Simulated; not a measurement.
# V wire along [111], 4 atoms a period: bands along the axis

What gap, if any, does the V wire along [111], 4 atoms a period have, and how many channels would it open?

Main program and level: unnamed code; DFT PBE, plane waves, PAW; relaxation of a wire's period; PAW set soft_1, in the first sound run; inputs show where later runs differ.

## 1. Set-up

The cell holds 4 atoms: 4 V. Its edges and angles: a = 8.914 Å, b = 10.462 Å, c = 2.589 Å, α = 90.0°, β = 90.0°, γ = 90.0°. Vacuum lies along a and b. The structure's axis is c.

Structure file:

```cif
data_structure
_symmetry_space_group_name_H-M 'P 1'
_symmetry_Int_Tables_number 1
_cell_length_a 8.9140
_cell_length_b 10.4620
_cell_length_c 2.5894
_cell_angle_alpha 90.000
_cell_angle_beta 90.000
_cell_angle_gamma 90.000
_cell_volume 241.48
loop_
_atom_site_label
_atom_site_type_symbol
_atom_site_fract_x
_atom_site_fract_y
_atom_site_fract_z
_atom_site_occupancy
V1 V 0.38142 0.44166 0.00000 1
V2 V 0.38142 0.67501 0.33333 1
V3 V 0.61861 0.32499 0.33333 1
V4 V 0.61861 0.55834 0.66667 1
```

## 2. Relaxation of atoms and period

Band widths follow the bond lengths, so the wire is relaxed first. The atoms and the third cell vector are free; the box across stays fixed as vacuum. A Fermi-Dirac smearing is set since the result may be a metal. The pressure printed is a third of the stress's trace over the whole box, vacuum included; only the stress along the axis is relaxed.

The input, input.yaml:

```yaml
crystal:
  lattice:
    - [8.914, 0.0, 0.0]
    - [0.0, 10.462, 0.0]
    - [0.0, 0.0, 2.5894159573]
  atoms:
    - { symbol: V, position: [0.381422481, 0.441661479, 0.0] }
    - { symbol: V, position: [0.381422481, 0.675013111, 0.333333333] }
    - { symbol: V, position: [0.618605483, 0.324985662, 0.333333333] }
    - { symbol: V, position: [0.618605483, 0.558337295, 0.666666667] }
kpoints:
  mp_grid: { grid: [1, 1, 31] }
scf:
  occupations: { method: fermi_dirac, width: 0.05 }
hamiltonian:
  xc: pbe
  pseudopotentials: { kind: paw, paw: { folder: soft_1 } }
relax:
  cell: { fix: [a, b, alpha, beta, gamma] }
  max_steps: 45
  f_tol: 0.03
```

Started as:

```bash
> dft run input.yaml --threads 4 --pin off --max-ram 16384MiB --backend cpu --events-out ev --progress --plain --runs-dir out
```

Numbers of over 12 decimals in the logs are rounded to 6 here.

Output:

```text
Engine: dft, aarch64-unknown-linux-gnu
Pseudopotentials: kind: paw
Pseudopotential: V, paw, valence charge 13, recommended cutoff 420 eV (normal), soft_1/V.paw
Functional definition: PBE
  parameter kappa = 0.804
  parameter beta = 0.066725
  exchange = pbe_x(kappa = kappa, mu = beta*pi^2/3)
  correlation = pbe_c(beta = beta)
Crystal: 4 atoms, lattice volume = 241.484 Å³
Basis set: ecut = 420 eV, 4747 PW (Γ), exchange–correlation on 120×144×36 points (8 copies of the dense FFT grid, shifted against one another)
Bands: 32, of which v1, the nominal top of the filled ones, is band 26 counted from 1 (25 counted from 0)
Symmetry: 2 space group operations
Space group: P-1 (ITA 2), of the structure as read, at distance tolerance 6.2e-5 Å
k-points: 16 of 31
Non-local potential: V, projectors of the file, l = 0: 3, l = 1: 2, l = 2: 3, l = 3: 1
PAW form: soft (Blöchl's): semilocal exchange-correlation on the pseudo side does not see the compensation charge
PAW one-centre angular grid: V, 590 points (default); XC on 64 Gauss nodes
Initial density: superposition of atomic densities (neutral atoms: chi_scale 0, normalization atom)
Initial wavefunctions: pseudopotential atomic-orbital guess
Functional: x = pbe(κ = 0.804, μ = 0.219515), c = pbe(β = 0.066725)
SCF iter   1: F=—  HF=-11647.894556 eV  |F-HF|=—  |Δ(HF+E_count)|=         —  Δρ=5.72e-2  dr2=3.71e1  ethr=3.10e-3  ⟨swp⟩=8.2  Hψ=2363  notcnv=0
preconditioner: auto → LDOS  [metal: Δε(μ)=0.036 eV  Ē_g=2.717 eV  σ=0.050 eV  W_gap=0.17  n_scr=30 (ndim 8)  ℏωp=10.7 eV  f_vac=0.518  D(μ)=7.86/eV (n_scr^D=44)  β→1.0]
SCF iter   2: F=—  HF=-11649.121244 eV  |F-HF|=—  |Δ(HF+E_count)|=    1.23e0  Δρ=1.02e-1  dr2=9.91e1  ethr=3.10e-3  ⟨swp⟩=4.9  Hψ=1737  notcnv=0  recentre
SCF iter   3: F=—  HF=-11642.149654 eV  |F-HF|=—  |Δ(HF+E_count)|=    6.97e0  Δρ=2.16e-2  dr2=5.24e0  ethr=3.10e-3  ⟨swp⟩=4.9  Hψ=1560  notcnv=0
SCF iter   4: F=—  HF=-11641.421628 eV  |F-HF|=—  |Δ(HF+E_count)|=   7.28e-1  Δρ=1.79e-2  dr2=8.33e-1  ethr=3.10e-3  ⟨swp⟩=5.1  Hψ=1259  notcnv=0
SCF iter   5: F=—  HF=-11641.295432 eV  |F-HF|=—  |Δ(HF+E_count)|=   1.26e-1  Δρ=3.73e-3  dr2=6.72e-2  ethr=1.60e-3  ⟨swp⟩=2.9  Hψ=899  notcnv=0
SCF iter   6: F=—  HF=-11641.296738 eV  |F-HF|=—  |Δ(HF+E_count)|=   1.31e-3  Δρ=2.23e-3  dr2=3.31e-2  ethr=1.29e-4  ⟨swp⟩=2.3  Hψ=845  notcnv=0
SCF iter   7: F=—  HF=-11641.293029 eV  |F-HF|=—  |Δ(HF+E_count)|=   3.71e-3  Δρ=7.34e-4  dr2=1.94e-3  ethr=6.36e-5  ⟨swp⟩=2.0  Hψ=739  notcnv=0
SCF iter   8: F=—  HF=-11641.293841 eV  |F-HF|=—  |Δ(HF+E_count)|=   8.12e-4  Δρ=2.36e-4  dr2=2.24e-4  ethr=3.73e-6  ⟨swp⟩=2.0  Hψ=688  notcnv=0
SCF iter   9: F=—  HF=-11641.293957 eV  |F-HF|=—  |Δ(HF+E_count)|=   1.15e-4  Δρ=1.90e-4  dr2=1.61e-4  ethr=4.31e-7  ⟨swp⟩=2.8  Hψ=808  notcnv=0
SCF iter  10: F=—  HF=-11641.293958 eV  |F-HF|=—  |Δ(HF+E_count)|=   1.67e-6  Δρ=1.01e-4  dr2=3.75e-5  ethr=3.10e-7  ⟨swp⟩=1.8  Hψ=558  notcnv=0
SCF iter  11: F=—  HF=-11641.294176 eV  |F-HF|=—  |Δ(HF+E_count)|=   2.17e-4  Δρ=2.63e-5  dr2=2.89e-6  ethr=7.22e-8  ⟨swp⟩=1.7  Hψ=568  notcnv=0
SCF iter  12: F=-11641.294176 eV  HF=-11641.294176 eV  |F-HF|=1.51e-8  |Δ(HF+E_count)|=   2.82e-7  Δρ=2.76e-6  dr2=4.07e-8  ethr=1.92e-10  ⟨swp⟩=4.6  Hψ=2247  notcnv=0
SCF 1 converged in 12 iterations: F = -11641.294176 eV  dr2 = 4.07e-8
  greatest PAW one-centre occupation: 1.000 electrons in one spin orbital (limit 2), on the V atom at site 3 (counted from 0), in its partial waves of l = 0
relax step   1: F+E_penalty+E_count = -11641.29417592 eV  Δ(F+E_penalty+E_count) = +0.000e0 eV  max|allowed force component| = 1.672e0 eV/Å  Δτ_max = 0.0000 Å  P = -4.950 GPa  Ω = 241.484 Å³  fix = [a, b, alpha, beta, gamma]  reactions: a -3.521, b -4.805 GPa; alpha -0.032, beta -0.113, gamma -1.071 GPa/rad  (12 SCF iters, dr2 threshold 1.00e-7 eV, accepted)
Crystal: 4 atoms, lattice volume = 233.280 Å³
Basis set: ecut = 420 eV, 4551 PW (Γ), exchange–correlation on 120×144×36 points (8 copies of the dense FFT grid, shifted against one another)
Initial density: handed on by an earlier stage of this run
Initial wavefunctions: those handed on with the density
SCF iter   1: F=—  HF=-11642.738473 eV  |F-HF|=—  |Δ(HF+E_count)|=         —  Δρ=3.75e-2  dr2=9.40e0  ethr=3.10e-3  ⟨swp⟩=10.9  Hψ=2812  notcnv=0
preconditioner: auto → LDOS  [metal: Δε(μ)=0.020 eV  Ē_g=2.484 eV  σ=0.050 eV  W_gap=0.10  n_scr=32 (ndim 8)  ℏωp=10.9 eV  f_vac=0.591  D(μ)=9.72/eV (n_scr^D=68)  β→1.0]
SCF iter   2: F=—  HF=-11643.047874 eV  |F-HF|=—  |Δ(HF+E_count)|=   3.09e-1  Δρ=3.38e-2  dr2=9.80e0  ethr=3.10e-3  ⟨swp⟩=4.4  Hψ=1279  notcnv=0
SCF iter   3: F=—  HF=-11642.193896 eV  |F-HF|=—  |Δ(HF+E_count)|=   8.54e-1  Δρ=9.02e-3  dr2=4.74e-1  ethr=3.10e-3  ⟨swp⟩=2.4  Hψ=848  notcnv=0
SCF iter   4: F=—  HF=-11642.159094 eV  |F-HF|=—  |Δ(HF+E_count)|=   3.48e-2  Δρ=5.26e-3  dr2=1.02e-1  ethr=9.12e-4  ⟨swp⟩=2.8  Hψ=856  notcnv=0
SCF iter   5: F=—  HF=-11642.153618 eV  |F-HF|=—  |Δ(HF+E_count)|=   5.48e-3  Δρ=9.17e-4  dr2=1.64e-3  ethr=1.97e-4  ⟨swp⟩=2.2  Hψ=722  notcnv=0
SCF iter   6: F=—  HF=-11642.153904 eV  |F-HF|=—  |Δ(HF+E_count)|=   2.86e-4  Δρ=4.46e-4  dr2=6.65e-4  ethr=3.16e-6  ⟨swp⟩=3.4  Hψ=1022  notcnv=0
SCF iter   7: F=—  HF=-11642.154002 eV  |F-HF|=—  |Δ(HF+E_count)|=   9.79e-5  Δρ=9.52e-5  dr2=3.81e-5  ethr=1.28e-6  ⟨swp⟩=2.0  Hψ=676  notcnv=0
SCF iter   8: F=—  HF=-11642.153984 eV  |F-HF|=—  |Δ(HF+E_count)|=   1.75e-5  Δρ=5.44e-5  dr2=1.49e-5  ethr=7.32e-8  ⟨swp⟩=2.1  Hψ=717  notcnv=0
SCF iter   9: F=—  HF=-11642.153986 eV  |F-HF|=—  |Δ(HF+E_count)|=   1.77e-6  Δρ=3.20e-5  dr2=5.30e-6  ethr=2.87e-8  ⟨swp⟩=2.0  Hψ=681  notcnv=0
SCF iter  10: F=-11642.153986 eV  HF=-11642.153986 eV  |F-HF|=1.83e-8  |Δ(HF+E_count)|=   3.51e-7  Δρ=6.30e-6  dr2=1.76e-7  ethr=7.69e-10  ⟨swp⟩=4.0  Hψ=1963  notcnv=0
SCF 2 converged in 10 iterations: F = -11642.153986 eV  dr2 = 1.76e-7
relax step   2: F+E_penalty+E_count = -11642.15398626 eV  Δ(F+E_penalty+E_count) = -8.598e-1 eV  max|allowed force component| = 2.276e-1 eV/Å  Δτ_max = 0.1948 Å  P = -0.718 GPa  Ω = 233.280 Å³  energy of the carried Pulay correction = +1.151e-3 eV  fix = [a, b, alpha, beta, gamma]  reactions: a -0.127, b -0.411 GPa; alpha +0.220, beta +0.326, gamma -0.232 GPa/rad  (10 SCF iters, dr2 threshold 4.00e-7 eV, accepted)
Crystal: 4 atoms, lattice volume = 229.387 Å³
Basis set: ecut = 420 eV, 4443 PW (Γ), exchange–correlation on 120×144×36 points (8 copies of the dense FFT grid, shifted against one another)
iter 1 solved again at ethr=1.62e-4 eV; its pass at ethr=3.10e-3 eV (dr2=8.41e-2 eV) is discarded
[...]
relax step  18: F+E_penalty+E_count = -11642.26398941 eV  Δ(F+E_penalty+E_count) = -7.128e-4 eV  max|allowed force component| = 9.706e-2 eV/Å  Δτ_max = 0.1064 Å  P = -0.224 GPa  Ω = 221.631 Å³  energy of the carried Pulay correction = +2.856e-3 eV  fix = [a, b, alpha, beta, gamma]  reactions: a -0.151, b -0.362 GPa; alpha -0.004, beta +0.034, gamma -0.034 GPa/rad  (9 SCF iters, dr2 threshold 2.88e-7 eV, accepted)
relax step  19: F+E_penalty+E_count = -11642.26555823 eV  Δ(F+E_penalty+E_count) = -1.569e-3 eV  max|allowed force component| = 1.471e-2 eV/Å  Δτ_max = 0.0198 Å  P = -0.028 GPa  Ω = 221.631 Å³  energy of the carried Pulay correction = +2.856e-3 eV  fix = [a, b, alpha, beta, gamma]  reactions: a +0.001, b -0.111 GPa; alpha -0.008, beta +0.073, gamma -0.012 GPa/rad  (8 SCF iters, dr2 threshold 4.00e-7 eV, accepted)
relax step  20: F+E_penalty+E_count = -11642.26628830 eV  Δ(F+E_penalty+E_count) = -7.301e-4 eV  max|allowed force component| = 4.519e-2 eV/Å  Δτ_max = 0.0885 Å  P = -0.107 GPa  Ω = 221.570 Å³  energy of the carried Pulay correction = +2.865e-3 eV  fix = [a, b, alpha, beta, gamma]  reactions: a -0.064, b -0.181 GPa; alpha -0.026, beta +0.110, gamma +0.006 GPa/rad  (13 SCF iters, accepted)
relax step  21: F+E_penalty+E_count = -11642.26655483 eV  Δ(F+E_penalty+E_count) = -2.665e-4 eV  max|allowed force component| = 5.664e-2 eV/Å  Δτ_max = 0.0833 Å  P = -0.156 GPa  Ω = 221.724 Å³  energy of the carried Pulay correction = +2.842e-3 eV  fix = [a, b, alpha, beta, gamma]  reactions: a -0.057, b -0.282 GPa; alpha +0.002, beta +0.059, gamma -0.023 GPa/rad  (9 SCF iters, dr2 threshold 1.28e-7 eV, accepted)
relax step  22: F+E_penalty+E_count = -11642.26674508 eV  Δ(F+E_penalty+E_count) = -1.902e-4 eV  max|allowed force component| = 3.102e-2 eV/Å  Δτ_max = 0.0275 Å  P = -0.003 GPa  Ω = 221.897 Å³  energy of the carried Pulay correction = +2.816e-3 eV  fix = [a, b, alpha, beta, gamma]  reactions: a +0.069, b -0.083 GPa; alpha +0.003, beta +0.080, gamma -0.013 GPa/rad  (8 SCF iters, dr2 threshold 2.01e-7 eV, accepted)
relax step  23: F+E_penalty+E_count = -11642.26704192 eV  Δ(F+E_penalty+E_count) = -2.968e-4 eV  max|allowed force component| = 5.580e-3 eV/Å  Δτ_max = 0.0179 Å  P = -0.037 GPa  Ω = 221.433 Å³  energy of the carried Pulay correction = +2.885e-3 eV  fix = [a, b, alpha, beta, gamma]  reactions: a +0.010, b -0.127 GPa; alpha -0.001, beta +0.105, gamma +0.000 GPa/rad  (8 SCF iters, dr2 threshold 6.02e-8 eV, accepted)
Basis set: ecut = 420 eV, 4253 PW (Γ), exchange–correlation on 120×144×32 points (8 copies of the dense FFT grid, shifted against one another)
Initial wavefunctions: pseudopotential atomic-orbital guess (no wavefunctions were taken with the density)
iter 1 solved again at ethr=2.39e-6 eV; its pass at ethr=3.10e-3 eV (dr2=1.24e-3 eV) is discarded
SCF iter   1: F=—  HF=-11642.263180 eV  |F-HF|=—  |Δ(HF+E_count)|=         —  Δρ=1.27e-4  dr2=4.34e-6  ethr=2.39e-6  ⟨swp⟩=3.6  Hψ=3537  notcnv=0
eigensolver tolerance schedule: the retry pair's looser diagonalisation over-reported the residual by 285.29 of it (diagonalisation noise at 0.28 of the residual, at the tolerance the schedule requests for it); recorded, not acted on — ethr = c·dr2/N_el stays at c = 1.0e-1
preconditioner: auto → LDOS  [metal: Δε(μ)=0.017 eV  Ē_g=2.381 eV  σ=0.050 eV  W_gap=0.08  n_scr=32 (ndim 8)  ℏωp=11.2 eV  f_vac=0.577  D(μ)=9.09/eV (n_scr^D=56)  β→1.0]
SCF iter   2: F=—  HF=-11642.263191 eV  |F-HF|=—  |Δ(HF+E_count)|=   1.10e-5  Δρ=9.51e-5  dr2=2.14e-5  ethr=8.35e-9  ⟨swp⟩=3.1  Hψ=1092  notcnv=0
SCF iter   3: F=—  HF=-11642.263187 eV  |F-HF|=—  |Δ(HF+E_count)|=   3.54e-6  Δρ=6.17e-5  dr2=1.14e-5  ethr=8.35e-9  ⟨swp⟩=2.5  Hψ=983  notcnv=0
SCF iter   4: F=—  HF=-11642.263186 eV  |F-HF|=—  |Δ(HF+E_count)|=   1.12e-6  Δρ=1.99e-5  dr2=6.94e-7  ethr=8.35e-9  ⟨swp⟩=2.0  Hψ=665  notcnv=0
SCF iter   5: F=—  HF=-11642.263186 eV  |F-HF|=—  |Δ(HF+E_count)|=   1.62e-7  Δρ=5.94e-6  dr2=1.47e-7  ethr=1.34e-9  ⟨swp⟩=2.9  Hψ=1114  notcnv=0
SCF iter   6: F=—  HF=-11642.263186 eV  |F-HF|=—  |Δ(HF+E_count)|=   2.14e-9  Δρ=1.89e-6  dr2=2.88e-8  ethr=2.82e-10  ⟨swp⟩=2.1  Hψ=666  notcnv=0
SCF iter   7: F=—  HF=-11642.263186 eV  |F-HF|=—  |Δ(HF+E_count)|=   3.57e-9  Δρ=1.58e-6  dr2=8.59e-9  ethr=5.54e-11  ⟨swp⟩=2.0  Hψ=680  notcnv=0
SCF iter   8: F=—  HF=-11642.263186 eV  |F-HF|=—  |Δ(HF+E_count)|=  4.00e-10  Δρ=6.49e-7  dr2=2.84e-9  ethr=1.65e-11  ⟨swp⟩=2.2  Hψ=631  notcnv=0
SCF iter   9: F=—  HF=-11642.263186 eV  |F-HF|=—  |Δ(HF+E_count)|=  2.27e-10  Δρ=1.44e-7  dr2=8.31e-11  ethr=5.47e-12  ⟨swp⟩=2.0  Hψ=589  notcnv=0
SCF iter  10: F=-11642.263186 eV  HF=-11642.263186 eV  |F-HF|=5.46e-12  |Δ(HF+E_count)|=  9.09e-12  Δρ=3.64e-8  dr2=4.57e-12  ethr=1.00e-12  ⟨swp⟩=5.3  Hψ=1780  notcnv=0
SCF 24 converged in 10 iterations: F = -11642.263186 eV  dr2 = 4.57e-12
relax step  24: F+E_penalty+E_count = -11642.26318589 eV  Δ(F+E_penalty+E_count) = +3.856e-3 eV  max|allowed force component| = 5.338e-3 eV/Å  Δτ_max = 0.0000 Å  P = -0.026 GPa  Ω = 221.433 Å³  fix = [a, b, alpha, beta, gamma]  reactions: a +0.022, b -0.113 GPa; alpha -0.001, beta +0.104, gamma +0.000 GPa/rad  stress off target by 1.22e-2 GPa on what of the cell is left free  SCF on the basis re-selected at this cell (its energy is not comparable with the rows above)  (10 SCF iters)
basis re-selected at this cell: Δ(F+E_penalty+E_count) = +3.856e-3 eV, ΔP = +0.011 GPa vs the last step (what re-selecting the basis moved, of the pressure what is left beyond the Pulay correction that the steps carried, after the strain that the cell walked since its last selection, with what the two solves' SCF thresholds leave and, on support functions, any second-order correction that the steps lacked; it is no measure of the basis error at this ecutwfc). The dense FFT grid was sized anew with the basis: this SCF ran on 60×72×16 points, the steps before it on 60×72×18, so part of this shift can come from that change (see relax.cell in the input reference). [rest of the remark cut]
SCF converged after 10 iterations
Free energy (F): -11642.263186 eV
Harris-Foulkes:  -11642.263186 eV  (|F-HF|=5.46e-12)
Internal energy: -11642.188702 eV  (E = F + TS)
E sigma→0 (E₀):  -11642.225944 eV
Entropy (-TS):   -0.074484 eV (-18.621 meV/atom)
Fermi energy:    1.364083 eV
--- Per-component energies (eV) ---
  E_band       = -1373.779626
  E_kinetic    = 1183.957349
  E_local      = -18728.480857  (includes V_loc(G=0)·N_el)
  E_nonlocal   = 342.893712
  E_hartree    = 8631.293464
  E_xc         = -453.986917
  E_vxc        = -573.703716  (∫ρ·V_xc dr)
  E_paw        = -4509.310817  (= ΣΔE_a)
  E_vpaw       = -861.037251  (= ΣTr[D̂ρ^β])
  E_aug_tail   = 0.004368  (compensation charges beyond the density's cutoff)
  E_ewald      = 1891.440996
  E_smearing   = -0.074484  (= −TS)
  E_closure    = 0.000000  (closes the sum)
  Σ components = -11642.263186   (vs F -11642.263186, Δ=0.00e0)
--- Forces (eV/Å), atoms counted from 1 ---
  atom   1  V     -0.00076027     0.00068467     0.00533751
  atom   2  V      0.00161970     0.00056552     0.00036297
  atom   3  V     -0.00161970    -0.00056552    -0.00036297
  atom   4  V      0.00076027    -0.00068467    -0.00533751
  max |Σ_I F_I| component: 1.08e-19 eV/Å
--- Stress (GPa, compression-positive) ---
        0.022494      -0.000106      -0.103644
       -0.000106      -0.112832       0.000925
       -0.103644       0.000925       0.012240
  P = ⅓ Tr σ = -0.0260 GPa (-0.260 kbar)
--- Relaxed structure (23 steps of the walk, 23 accepted, 1 SCFs on fresh bases) ---
  F+E_penalty+E_count = -11642.26318589 eV   max|allowed force component| = 5.338e-3 eV/Å   (the final SCF, on the basis selected at the relaxed cell)
  cell:  # Å, volume = 221.4330 Å³
    - [8.914, 0, 0]
    - [0, 10.462, 0]
    - [0, 0, 2.374407]
  atoms:
    - { symbol: V, position: [0.365672, 0.496376, -0.00393511] }
    - { symbol: V, position: [0.493037, 0.682909, 0.332168] }
    - { symbol: V, position: [0.506991, 0.317091, 0.334499] }
    - { symbol: V, position: [0.634356, 0.503624, 0.670602] }
```

Run time: 48 s. Hardware: 4 threads of Arm Neoverse V2, shared host; peak memory 0.59 GiB.

This run has no spin polarisation, although V can carry a moment.

(Continued in part 2 of 2.)

[Logs are printed without paths, hosts, clocks, repeated set-up lines and the standing remarks that a program may print on its own settings, such as how far it seeks lower states.]

[Hosts, paths, dates, database ids (printed as entryN), source tags and the programs' standing remarks are cut or masked in the printed files.]
